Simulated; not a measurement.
Computed results, one entry a study.

### Localised basis functions on twisted fluorographene bilayer, 27.80° (104 atoms)

The cell holds 104 atoms: 52 C and 52 F. Its edges and angles: a = 9.374 Å, b = 9.374 Å, c = 25.140 Å, α = 90.0°, β = 90.0°, γ = 120.0°. It derives from CF (fluorographene). fluorographene (a = 2.6 A) under fluorographene (a = 2.6 A), bilayer, commensurate cell of 13 unit cells a layer, twist 27.80 deg; facing atoms 2.66 A apart; 16 A of vacuum; flat layers, displaced by a Gaussian of 0.01 A. Regions: layer 1, 52 atoms (26 C and 26 F); layer 2, 52 atoms (26 C and 26 F). Vacuum lies along c.

| Quantity | Value |
| --- | --- |
| method | Kohn-Sham DFT, PBE+D4, PAW (set soft_2), plane waves (and 2 further levels or steps) |
| program | unnamed code |
| settings of one run | cutoff 420 eV, 3×3×1 k-mesh, Fermi-Dirac occupations, smearing width 0.05 eV, threads 4, repeats 1×1×1 |
| cost | 7 runs, 31 min in all on 4 threads of Arm Neoverse V1, shared host (the runs of this entry) |
| notes | The program’s warnings: slots ram shed and xc potential rough in thin density. The highest filled and lowest empty levels differ by 2.97 eV (on the run’s k-points); a semilocal functional tends to put such gaps too low. The geometry was built by rule, was displaced at random and isn’t relaxed at this level: its force components are 0.38 eV/Å r.m.s. Beside vacuum, support functions can miss their usual error bounds without a warning. |
| free energy per atom | -529.1687 eV/atom |
| r.m.s. force component | 0.3755 eV/Å |
| spacing of highest filled and lowest empty level | 2.97 eV |
| potential in mid-vacuum, over the Fermi level | 6.111 eV |
| wall time of the 5 DFT runs | 31 min |

Against plane waves at 420 eV, the forces differ by 4.0 meV/Å (1.1 %) with support functions medium. Differences between support functions and plane waves include what basis error the plane-wave run still has.

[Hosts, paths, dates, database ids (printed as entryN), source tags and the programs' standing remarks are cut or masked in the printed files.]
